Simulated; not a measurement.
# N on W(110): change of the work function, part 2 of 3

Wanted: Δφ(θ) for N/W(110), starting from the hollow site.

Plane-wave DFT, PBE, built-in PAW.

So far, work function, upper face (eV): step 2 (the clean slab) 4.84.

## Step 3: The covered slab, k-mesh 6×6×1, coverage 0.25 ML

System of this step: W16N (N/W(110)). The cell holds 17 atoms: 16 W and 1 N. Its edges and angles: a = 5.473 Å, b = 5.473 Å, c = 26.557 Å, α = 90.0°, β = 90.0°, γ = 70.5°. Vacuum lies along c.

The clean slab as it ended is repeated in the plane and the adsorbate is set on one face; the cell's size fixes the coverage, and the k-mesh shrinks with it to keep the sampling density about even. Adsorbate and upper layers relax, since the dipole depends on the height.

The input, input.yaml:

```yaml
crystal:
  lattice:
    - [4.468914857, -3.16, 0.0]
    - [4.468914857, 3.16, 0.0]
    - [0.0, 0.0, 26.5566077376]
  atoms:
    - { symbol: W, position: [0.0, 0.0, 0.3388987061] }
    - { symbol: W, position: [0.25, 0.25, 0.4230381207] }
    - { symbol: W, position: [0.0, 0.0, 0.5086038405] }
    - { symbol: W, position: [0.25, 0.25, 0.5911508625] }
    - { symbol: W, position: [0.0, 0.5, 0.3388987061] }
    - { symbol: W, position: [0.25, 0.75, 0.4230381207] }
    - { symbol: W, position: [0.0, 0.5, 0.5086038405] }
    - { symbol: W, position: [0.25, 0.75, 0.5911508625] }
    - { symbol: W, position: [0.5, 0.0, 0.3388987061] }
    - { symbol: W, position: [0.75, 0.25, 0.4230381207] }
    - { symbol: W, position: [0.5, 0.0, 0.5086038405] }
    - { symbol: W, position: [0.75, 0.25, 0.5911508625] }
    - { symbol: W, position: [0.5, 0.5, 0.3388987061] }
    - { symbol: W, position: [0.75, 0.75, 0.4230381207] }
    - { symbol: W, position: [0.5, 0.5, 0.5086038405] }
    - { symbol: W, position: [0.75, 0.75, 0.5911508625] }
    - { symbol: "N", position: [0.42, 0.42, 0.6611012939] }
kpoints:
  mp_grid: { grid: [6, 6, 1] }
hamiltonian:
  xc: pbe
scf:
  occupations: { method: fermi_dirac, width: 0.1 }
  convergence: { dr2_threshold: 1.0e-08 }
efield:
  axis: 3
  dipole_correction: true
  ramp_position: 0.97
  ramp_width: 0.06
relax:
  f_tol: 0.02
  max_steps: 60
  constraints: [{ sites: [0, 1, 4, 5, 8, 9, 12, 13] }]
output:
  dos: { projected: true, e_range: [-8, 4] }
  write_potential: true
  write_density: true
  volumetric_format: npy
  elf: true
```

Started as:

```bash
$ dft run input.yaml --threads 4 --pin off --max-ram 6144MiB --backend cpu --events-out ev --progress --plain --runs-dir out
```

Numbers of over 12 decimals in the logs are rounded to 6 here.

The log of the run:

```text
[...]
Crystal: 17 atoms, lattice volume = 750.053 Å³
Basis set: ecut = 420 eV, 14645 PW (Γ), exchange–correlation on 80×80×360 points (8 copies of the dense FFT grid, shifted against one another)
Bands: 138, of which v1, the nominal top of the filled ones, is band 115 counted from 1 (114 counted from 0)
Symmetry: 2 space group operations
[...]
k-points: 13 of 36 (time reversal used)
[...]
SCF iter   1: F=—  HF=-166529.044191 eV  |F-HF|=—  |Δ(HF+E_count)|=         —  Δρ=8.87e-3  dr2=7.06e0  ethr=1.77e-3  p=-0.179 e·Å  D=-4.31e-2 V/Å  ΔV_dip=1.15 eV  dr2_dipole=6.46e-2  V_vac-E_F(+/−)=6.16/5.01 eV  ⟨swp⟩=9.3  Hψ=8977  notcnv=0
[...]
SCF iter  10: F=-166528.726906 eV  HF=-166528.726906 eV  |F-HF|=1.48e-8  |Δ(HF+E_count)|=   1.79e-8  Δρ=6.58e-7  dr2=7.70e-9  ethr=4.37e-12  p=-0.200 e·Å  D=-4.83e-2 V/Å  ΔV_dip=1.28 eV  dr2_dipole=3.70e-11  V_vac-E_F(+/−)=6.21/4.92 eV  ⟨swp⟩=12.9  Hψ=14955  notcnv=0
SCF 1 converged in 10 iterations: F = -166528.726906 eV  dr2 = 7.70e-9
[...]
relax step   1: F+E_penalty+E_count = -166528.72690588 eV  Δ(F+E_penalty+E_count) = +0.000e0 eV  max|allowed force component| = 5.732e0 eV/Å  Δτ_max = 0.0000 Å  (10 SCF iters, accepted)
[...]
SCF iter  10: F=-166530.143402 eV  HF=-166530.143402 eV  |F-HF|=6.61e-9  |Δ(HF+E_count)|=   3.43e-8  Δρ=4.08e-7  dr2=2.53e-9  ethr=4.37e-12  p=-0.147 e·Å  D=-3.55e-2 V/Å  ΔV_dip=0.94 eV  dr2_dipole=8.77e-11  V_vac-E_F(+/−)=5.86/4.92 eV  ⟨swp⟩=11.7  Hψ=13359  notcnv=0
SCF 2 converged in 10 iterations: F = -166530.143402 eV  dr2 = 2.53e-9
relax step   2: F+E_penalty+E_count = -166530.14340169 eV  Δ(F+E_penalty+E_count) = -1.416e0 eV  max|allowed force component| = 5.021e0 eV/Å  Δτ_max = 0.1949 Å  (10 SCF iters, accepted)
SCF iter   1: F=—  HF=-166531.212675 eV  |F-HF|=—  |Δ(HF+E_count)|=         —  Δρ=7.46e-3  dr2=4.14e-1  ethr=3.10e-3  p=-0.147 e·Å  D=-3.55e-2 V/Å  ΔV_dip=0.94 eV  dr2_dipole=7.97e-5  V_vac-E_F(+/−)=5.86/4.92 eV  ⟨swp⟩=5.7  Hψ=3510  notcnv=0
[...]
SCF iter  10: F=-166531.111075 eV  HF=-166531.111075 eV  |F-HF|=3.00e-9  |Δ(HF+E_count)|=   1.04e-8  Δρ=3.37e-7  dr2=2.43e-9  ethr=4.37e-12  p=-0.081 e·Å  D=-1.94e-2 V/Å  ΔV_dip=0.52 eV  dr2_dipole=3.85e-10  V_vac-E_F(+/−)=5.43/4.91 eV  ⟨swp⟩=12.6  Hψ=13948  notcnv=0
SCF 3 converged in 10 iterations: F = -166531.111075 eV  dr2 = 2.43e-9
[...]
relax step   3: F+E_penalty+E_count = -166531.11107475 eV  Δ(F+E_penalty+E_count) = -9.677e-1 eV  max|allowed force component| = 3.024e0 eV/Å  Δτ_max = 0.1950 Å  (10 SCF iters, accepted)
[...]
relax step   4: F+E_penalty+E_count = -166531.56559418 eV  Δ(F+E_penalty+E_count) = -4.545e-1 eV  max|allowed force component| = 8.080e-1 eV/Å  Δτ_max = 0.1948 Å  (10 SCF iters, accepted)
[...]
relax step   5: F+E_penalty+E_count = -166531.69629503 eV  Δ(F+E_penalty+E_count) = -1.307e-1 eV  max|allowed force component| = 4.770e-1 eV/Å  Δτ_max = 0.2000 Å  (9 SCF iters, accepted)
[...]
relax step   6: F+E_penalty+E_count = -166531.71643902 eV  Δ(F+E_penalty+E_count) = -2.014e-2 eV  max|allowed force component| = 4.077e-1 eV/Å  Δτ_max = 0.2000 Å  (9 SCF iters, accepted)
[...]
relax step   7: F+E_penalty+E_count = -166531.67647369 eV  Δ(F+E_penalty+E_count) = +3.997e-2 eV  max|allowed force component| = 4.281e-1 eV/Å  Δτ_max = 0.0899 Å  (9 SCF iters, rejected (line search))
[...]
relax step   8: F+E_penalty+E_count = -166531.72764981 eV  Δ(F+E_penalty+E_count) = -1.121e-2 eV  max|allowed force component| = 7.255e-2 eV/Å  Δτ_max = 0.0381 Å  (9 SCF iters, accepted)
[...]
relax step   9: F+E_penalty+E_count = -166531.72850776 eV  Δ(F+E_penalty+E_count) = -8.579e-4 eV  max|allowed force component| = 3.679e-2 eV/Å  Δτ_max = 0.0249 Å  (7 SCF iters, accepted)
SCF iter   1: F=—  HF=-166531.729368 eV  |F-HF|=—  |Δ(HF+E_count)|=         —  Δρ=5.91e-4  dr2=3.03e-3  ethr=1.25e-5  p=-0.016 e·Å  D=-3.90e-3 V/Å  ΔV_dip=0.10 eV  dr2_dipole=2.15e-4  V_vac-E_F(+/−)=5.01/4.90 eV  ⟨swp⟩=2.4  Hψ=3043  notcnv=0
[...]
SCF iter   7: F=-166531.728771 eV  HF=-166531.728771 eV  |F-HF|=2.30e-8  |Δ(HF+E_count)|=   9.58e-8  Δρ=5.76e-7  dr2=2.49e-9  ethr=4.37e-12  p=-0.016 e·Å  D=-3.94e-3 V/Å  ΔV_dip=0.10 eV  dr2_dipole=1.10e-12  V_vac-E_F(+/−)=5.01/4.90 eV  ⟨swp⟩=12.2  Hψ=13858  notcnv=0
SCF 10 converged in 7 iterations: F = -166531.728771 eV  dr2 = 2.49e-9
relax step  10: F+E_penalty+E_count = -166531.72877101 eV  Δ(F+E_penalty+E_count) = -2.633e-4 eV  max|allowed force component| = 1.177e-2 eV/Å  Δτ_max = 0.0194 Å  (7 SCF iters, accepted)
NSCF: frozen V_eff on 13 k-points
[...]
WARN: The input density's exchange-correlation potential varies sharply where the density is thin. Do not read a vacuum level from v_tot or v_xc, or from such a field of the output density. On a cell that repeats whose density bears no net charge and no dipole along the vacuum's axis use v_es (v_loc + v_h of the components); under efield.dipole_correction with no amplitude use v_es + v_field, which holds any external [...]
SCF converged after 7 iterations
Free energy (F): -166531.728771 eV
[...]
Internal energy: -166531.378457 eV  (E = F + TS)
E sigma→0 (E₀):  -166531.553614 eV
Entropy (-TS):   -0.350314 eV (-20.607 meV/atom)
Fermi energy:    4.569021 eV
Dipole field:    D = -0.003942 V/Å  (p = -0.016340 e·Å, saw-weighted, corrected)
Work function:   Φ+ = 5.0091 eV   Φ− = 4.9044 eV
[...]
--- Forces (eV/Å), atoms counted from 1 ---
  atom   1  W     -0.00584254     0.00000000     0.37910603
  atom   2  W      0.12779793    -0.00000000    -0.45718840
  atom   3  W      0.00122451     0.00000000     0.00491023
  atom   4  W     -0.00049920     0.00000000     0.00485778
  atom   5  W      0.00632544    -0.01158361     0.44386080
  atom   6  W     -0.01074746     0.08706194    -0.28089651
  atom   7  W     -0.00189373     0.00197047     0.00053636
  atom   8  W      0.00219786     0.00495017    -0.00571309
  atom   9  W      0.00632544     0.01158361     0.44386080
  atom  10  W     -0.01074746    -0.08706194    -0.28089651
  atom  11  W     -0.00189373    -0.00197047     0.00053636
  atom  12  W      0.00219786    -0.00495017    -0.00571309
  atom  13  W      0.00434049    -0.00000000     0.22309381
  atom  14  W     -0.12225809     0.00000000    -0.47296686
  atom  15  W     -0.00089142     0.00000000    -0.00288364
  atom  16  W      0.00287845     0.00000000    -0.00628312
  atom  17  N      0.00148358    -0.00000000     0.01176714
  max |Σ_I F_I| component: 1.19e-5 eV/Å
--- Band table (eV; the first three rows and the last of 13) ---
  k-point 0: bands = [... 111 lower, 5.2059, 5.2595, 5.2993, 5.4475, 5.4764, 5.6066, 5.7033, 6.0670, ... 19 higher]
  k-point 1: bands = [... 111 lower, 4.6478, 4.7379, 4.8527, 5.0663, 5.3295, 5.6725, 5.7581, 5.8300, ... 19 higher]
  k-point 2: bands = [... 111 lower, 3.7747, 4.1143, 4.4074, 4.7144, 4.9289, 5.0062, 5.2599, 5.5797, ... 19 higher]
  k-point 12: bands = [... 111 lower, 3.7543, 3.8244, 3.9560, 4.0474, 4.0803, 4.2237, 4.3083, 4.5636, ... 19 higher]
--- Relaxed structure (10 steps of the walk, 9 accepted, 0 SCFs on fresh bases) ---
  F+E_penalty+E_count = -166531.72877101 eV   max|allowed force component| = 1.177e-2 eV/Å
  atoms:
    - { symbol: W, position: [0.0, 0.0, 0.338899] }
    - { symbol: W, position: [0.25, 0.25, 0.423038] }
    - { symbol: W, position: [0.000928446, 0.000928446, 0.506868] }
    - { symbol: W, position: [0.247934, 0.247934, 0.592211] }
    - { symbol: W, position: [-5.551115123125783e-17, 0.5, 0.338899] }
    - { symbol: W, position: [0.250000, 0.75, 0.423038] }
    - { symbol: W, position: [0.000755831, 0.499814, 0.509359] }
    - { symbol: W, position: [0.247527, 0.752664, 0.593106] }
    - { symbol: W, position: [0.5, -5.551115123125783e-17, 0.338899] }
    - { symbol: W, position: [0.75, 0.250000, 0.423038] }
    - { symbol: W, position: [0.499814, 0.000755831, 0.509359] }
    - { symbol: W, position: [0.752664, 0.247527, 0.593106] }
    - { symbol: W, position: [0.5, 0.5, 0.338899] }
    - { symbol: W, position: [0.75, 0.75, 0.423038] }
    - { symbol: W, position: [0.500070, 0.500070, 0.508284] }
    - { symbol: W, position: [0.756025, 0.756025, 0.590395] }
    - { symbol: N, position: [0.468819, 0.468819, 0.634844] }
```

It took 5.4 min on 4 threads of Intel Xeon Platinum 8259CL at 2.50GHz (Skylake/Cascade Lake), shared host; peak memory 2.9 GiB.

This run has no spin polarisation although its electron count is odd.

Relaxation path:

```
step  energy less that of the first step (eV)  largest force component (eV/Å)
   1                                   0.0000                          5.7320
   2                                  -1.4165                          5.0215
   3                                  -2.3842                          3.0243
   4                                  -2.8387                          0.8080
   5                                  -2.9694                          0.4770
   6                                  -2.9895                          0.4077
   7                                  -2.9496                          0.4281
   8                                  -3.0007                          0.0725
   9                                  -3.0016                          0.0368
  10                                  -3.0019                          0.0118
```

Relaxation step 7 was tried and not accepted.

Forces are held to the 2 operations that the run works with; a distortion that breaks them can't arise in this run.

The atoms that moved most (Å):

```csv
atom,dx,dy,dz,length
N17,0.436,0.000,-0.697,0.823
W16,0.054,0.000,-0.020,0.057
W8,0.001,0.016,0.052,0.054
W12,0.001,-0.016,0.052,0.054
W3,0.008,0.000,-0.046,0.047
W4,-0.018,0.000,0.028,0.034
W11,0.003,0.003,0.020,0.020
W7,0.003,-0.003,0.020,0.020
```

Final coordinates:

```cif
data_structure
_symmetry_space_group_name_H-M 'P 1'
_symmetry_Int_Tables_number 1
_cell_length_a 5.4733
_cell_length_b 5.4733
_cell_length_c 26.5566
_cell_angle_alpha 90.000
_cell_angle_beta 90.000
_cell_angle_gamma 70.529
_cell_volume 750.05
loop_
_atom_site_label
_atom_site_type_symbol
_atom_site_fract_x
_atom_site_fract_y
_atom_site_fract_z
_atom_site_occupancy
W1 W 0.00000 0.00000 0.33890 1
W2 W 0.25000 0.25000 0.42304 1
W3 W 0.00093 0.00093 0.50687 1
W4 W 0.24793 0.24793 0.59221 1
W5 W 0.00000 0.50000 0.33890 1
W6 W 0.25000 0.75000 0.42304 1
W7 W 0.00076 0.49981 0.50936 1
W8 W 0.24753 0.75266 0.59311 1
W9 W 0.50000 0.00000 0.33890 1
W10 W 0.75000 0.25000 0.42304 1
W11 W 0.49981 0.00076 0.50936 1
W12 W 0.75266 0.24753 0.59311 1
W13 W 0.50000 0.50000 0.33890 1
W14 W 0.75000 0.75000 0.42304 1
W15 W 0.50007 0.50007 0.50828 1
W16 W 0.75603 0.75603 0.59040 1
N17 N 0.46882 0.46882 0.63484 1
```

Numbers from this step:

```
energy at zero smearing        : -166531.5536 eV
work function, upper face      : 5.009 eV
work function, lower face      : 4.904 eV
dipole along the normal        : -0.01634 e·Å
step between the vacuum levels : 0.1047 eV
```

Running mean over 2.234 Å of the planar mean; the ramp of the sawtooth is left out. Electron's electrostatic potential energy less the Fermi level against z:

| z (Å) | electron's electrostatic potential energy less the Fermi level (eV) |
| --- | --- |
| 4 | 4.90 |
| 5 | 4.89 |
| 6 | 4.76 |
| 7 | 3.27 |
| 8 | -5.75 |
| 9 | -12.2 |
| 10 | -12.6 |
| 11 | -12.7 |
| 12 | -12.4 |
| 13 | -12.5 |
| 14 | -12.7 |
| 15 | -12.7 |
| 16 | -12.6 |
| 17 | -3.74 |
| 18 | 3.59 |
| 19 | 4.93 |
| 20 | 5.00 |
| 21 | 5.01 |
| 22 | 5.01 |
| 23 | 5.01 |

The density of states has structure finer than the step of the table below, so its rows give means over 0.25 eV, whole bins alone (the curve runs from -8 to 1.98 eV). Peaks (eV: height): -4.960: 28.3, -3.280: 28.1, -3.040: 29.2, -2.980: 27.3, -2.890: 27.7, -2.830: 28.5, -2.740: 41.3.

The density of states by energy, zero at the Fermi level; means over each step:

energy (eV), density of states (states/eV a cell) and a bar:
```
    -7.75        1.0 
    -7.50        1.6 #
    -7.25        2.0 #
    -7.00        2.5 ##
    -6.75        2.5 ##
    -6.50        2.6 ##
    -6.25        4.9 #####
    -6.00        8.9 ##########
    -5.75        8.8 ##########
    -5.50       12.2 ###############
    -5.25       13.9 #################
    -5.00       15.0 ##################
    -4.75       15.5 ###################
    -4.50       17.1 #####################
    -4.25       13.0 ################
    -4.00       13.4 ################
    -3.75       10.4 ############
    -3.50        9.6 ###########
    -3.25       22.2 ############################
    -3.00       22.5 ############################
    -2.75       23.8 ##############################
    -2.50       20.7 ##########################
    -2.25       21.8 ###########################
    -2.00       21.2 ###########################
    -1.75       19.8 #########################
    -1.50       21.9 ###########################
    -1.25       15.7 ###################
    -1.00       14.8 ##################
    -0.75       10.3 ############
    -0.50       10.0 ############
    -0.25        9.7 ###########
     0.00       11.5 ##############
     0.25       10.3 ############
     0.50       13.3 ################
     0.75       13.8 #################
     1.00       15.9 ####################
     1.25       17.2 #####################
     1.50       19.5 ########################
     1.75       21.1 ##########################
```

Projected DOS per atom over height of the atomic layer and energy from the Fermi level. Layers: W4 W4 W4 W4 N from below.

Ten even steps from '0' (0.01 states/eV) to '9' (1.64 states/eV), each cell a mean:
```
67671
66661
64450
53240
52240
52220
72262
95483
96672
77773
88872
59941
24433
44445
57645
26549
24536
13334
01111
00100
00000
00000
```
Columns: height of the atomic layer (Å) from 9 to 16.9 (not evenly spaced); rows upwards: energy from the Fermi level (eV) from -7.96 to 1.95.

ELF in the ca plane at fractional y = 0.469, with atoms of W and N within 0.2 Å of it. It is the smooth field of the valence electrons, not physical close to the nuclei.

Values, 8 rows by 16 columns, each cell a mean:
```
0.51 0.43 0.43 0.44 0.33 0.58 0.32 0.45 0.54 0.23 0.02 0.00 0.00 0.00 0.00 0.00
0.38 0.34 0.39 0.38 0.39 0.33 0.38 0.35 0.35 0.14 0.02 0.00 0.00 0.00 0.00 0.00
0.41 0.37 0.34 0.29 0.35 0.43 0.36 0.24 0.40 0.42 0.09 0.00 0.00 0.00 0.00 0.00
0.54 0.49 0.39 0.33 0.44 0.53 0.40 0.31 0.64 0.76 0.26 0.01 0.00 0.00 0.00 0.00
0.51 0.43 0.44 0.44 0.34 0.58 0.31 0.36 0.57 0.77 0.28 0.01 0.00 0.00 0.00 0.00
0.38 0.34 0.39 0.38 0.40 0.33 0.38 0.29 0.52 0.51 0.11 0.00 0.00 0.00 0.00 0.00
0.41 0.37 0.34 0.29 0.35 0.43 0.35 0.28 0.26 0.11 0.01 0.00 0.00 0.00 0.00 0.00
0.54 0.50 0.38 0.33 0.43 0.52 0.41 0.33 0.37 0.16 0.01 0.00 0.00 0.00 0.00 0.00
```
Columns run along c (16.0 Å, from fractional 0.31 to 0.92 of the cell), rows up along a (5.5 Å). Atoms in or near the plane, at fractional coordinates: W at (0.34, 0.00), W at (0.51, 0.00), W at (0.34, 0.50), W at (0.51, 0.50), N at (0.63, 0.47).

Valence density in the ca plane at fractional y = 0.469, with atoms of W and N within 0.2 Å of it. It is the smooth field of the valence electrons, not physical close to the nuclei.

Ten even steps from '0' (0.0 e/Å³) to '9' (5.1 e/Å³), each cell a mean:
```
38983000000015995100000000000000000000000000
13431000000002442000000000000000000000000000
01110000000000110000000000000000000000000000
00000000000000000000000000000000000000000000
01210000000001111000000000000000000000000000
15652000000013663100001110000000000000000000
39994100000027996100002442000000000000000000
49994100000027996100013664100000000000000000
15752000000014773000002553000000000000000000
01210000000001221000001221000000000000000000
00000000000000000000000000000000000000000000
00100000000000110000000000000000000000000000
12421000000001331000000000000000000000000000
27973000000015995100000000000000000000000000
49994100000027997200000000000000000000000000
```
Columns run along c (16.0 Å, from fractional 0.31 to 0.92 of the cell), rows up along a (5.5 Å). Atoms in or near the plane, at fractional coordinates: W at (0.34, 0.00), W at (0.51, 0.00), W at (0.34, 0.50), W at (0.51, 0.50), N at (0.63, 0.47).

Electrostatic potential energy in the ca plane at fractional y = 0.469, with atoms of W and N within 0.2 Å of it. With pseudopotentials it is smooth inside the atoms' cores, unlike the true potential.

Ten even steps from '0' (-57 eV) to '9' (10 eV), each cell a mean:
```
40004899999862002689999999999999999999999999
74347899999985335899999999999999999999999999
87778998889998778999889999999999999999999999
98889998888998888998888999999999999999999999
87678988888987667898888999999999999999999999
63136888888874224788888889999999999999999999
30003799889851002689887336999999999999999999
30003799999851001689985003999999999999999999
52125899999873114789986115999999999999999999
86568999889987557899888768999999999999999999
98889998889998888998888999999999999999999999
88788998888998778998888999999999999999999999
75457888888886446888888999999999999999999999
41014888888862002688889999999999999999999999
30003799999851001689999999999999999999999999
```
Columns run along c (16.0 Å, from fractional 0.31 to 0.92 of the cell; values clipped at the 3rd and 97th percentile), rows up along a (5.5 Å). Atoms in or near the plane, at fractional coordinates: W at (0.34, 0.00), W at (0.51, 0.00), W at (0.34, 0.50), W at (0.51, 0.50), N at (0.63, 0.47).

The relaxation took 10 steps and lowered the energy by 3.0 eV; the largest force on the free atoms ends at 0.012 eV/Å.

By hand: a sheet of dipoles makes a step −p/(ε₀A) in the electron's potential. With e/ε₀ = 180.95 V·Å, p = -0.01634 e·Å and A = 28.24 Å², that is −180.95 × (-0.01634) / 28.24 = +0.105 eV, and the two vacuum levels of the run differ by +0.105 eV.

The covered face has 5.01 eV, +0.16 eV against the clean one; the bare back face has moved by +0.01 eV, a measure of how thin the slab is.

(Part 2 of 3 ends here.)

[Logs are printed without paths, hosts, clocks, repeated set-up lines and the standing remarks that a program may print on its own settings, such as how far it seeks lower states.]

[Hosts, paths, dates, database ids (printed as entryN), source tags and the programs' standing remarks are cut or masked in the printed files.]

[Maps of the electrostatic potential energy from the program leave out the sawtooth potential of an applied field or a dipole correction, so their vacuum need not be flat; planar profiles and work functions include it.]

[The density of states shown here was stored with 400 of the rows of the run's finer table, so its peaks can read low, often by over a quarter, or be missed, and its means over a window can be off by a tenth or more.]
